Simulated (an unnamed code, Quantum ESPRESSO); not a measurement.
The system is KAgCl2 (invented, alpha-NaFeO2 type), space group R-3m.

Symmetry: R-3m, No. 166, trigonal system. The conventional cell has a = 4.231 Å, b = 4.231 Å, c = 20.139 Å, α = 90.00°, β = 90.00°, γ = 120.00°. Nearest to K lie 6 Cl at 3.10 Å. Ag has 6 Cl at 2.84 Å nearest. Nearest to Cl lie 3 Ag at 2.84 Å and 3 K at 3.10 Å. Farther neighbours and most contacts between anions are not listed.

```yaml
crystal:
  lattice:
    - [2.11548, 1.22137, 6.71304]
    - [-2.11548, 1.22137, 6.71304]
    - [0.00000, -2.44274, 6.71304]
  atoms:
    - { symbol: K, position: [0.00000, 0.00000, 0.00000] }
    - { symbol: Ag, position: [0.50000, 0.50000, 0.50000] }
    - { symbol: Cl, position: [0.23841, 0.23841, 0.23841] }
    - { symbol: Cl, position: [0.76159, 0.76159, 0.76159] }
```

Level of theory: DFT PBE, scalar-relativistic, plane waves, PAW; PAW set soft_1, in the unnamed code. Run with cutoff 420 eV, 6×6×6 k-mesh, fixed occupations, PAW set soft 1. Semilocal functionals usually give gaps that are too small, and light masses that are too light along with them. Spin–orbit coupling is left out, which can shift and split bands of the heavier elements. The structure was built on a prototype and is not known to exist; its stability against other structures was not tested.

Q: What does the calculation give for the ε∞?

With one main axis (trigonal system), two principal values must be equal and the third, along that axis, is free. The principal values of the ε∞ are 2.99, 3.33 and 3.33.

ε∞:

```
3.33 0.00 0.00
0.00 3.33 0.00
0.00 0.00 2.99
```

Wall times in the study that this comes from, which may hold more runs than are used here (PBE, KAgCl2, 4 atoms), on shared hosts:

| program | run | k-mesh | cutoff | dense mesh | hardware | runs | wall time |
| --- | --- | --- | --- | --- | --- | --- | --- |
| unnamed code | SCF | 6×6×6 | 420 eV | – | 4 threads of Intel Xeon Platinum 8559C (Emerald Rapids) | 1 | 2.2 s |
| unnamed code | relaxation of atoms | 6×6×6 | 420 eV | – | 4 threads of Intel Xeon Platinum 8559C (Emerald Rapids) | 1 | 1.5 s |
| unnamed code | SCF, dense-mesh levels and bands, from a saved state | 6×6×6 | 420 eV | 12×12×12 | 4 threads of Intel Xeon Platinum 8559C (Emerald Rapids) | 1 | 3.4 s |
| unnamed code | SCF and states at listed k-points, from a saved state | 6×6×6 | 420 eV | – | 4 threads of Intel Xeon Platinum 8559C (Emerald Rapids) | 1 | 2.8 s |
| unnamed code | relaxation of atoms and states at listed k-points | 6×6×6 | 420 eV | – | 4 threads of Intel Xeon Platinum 8559C (Emerald Rapids) | 6 | 1.7 to 5 s each |
| unnamed code | DFPT phonons | 6×6×6 | 420 eV | – | 4 threads of Intel Xeon Platinum 8559C (Emerald Rapids) | 1 | 43 s |

Each time is that of one step. Some steps read the files of earlier runs, which need not all be listed here.

[Launcher and loader lines and one remark on files are left out of these logs.]

[Logs are printed without paths, hosts, clocks, repeated set-up lines and the standing remarks that a program may print on its own settings, such as how far it seeks lower states.]

[Hosts, paths, dates, database ids (printed as entryN), source tags and the programs' standing remarks are cut or masked in the printed files.]

[This study's Quantum ESPRESSO runs used version 7.5.]
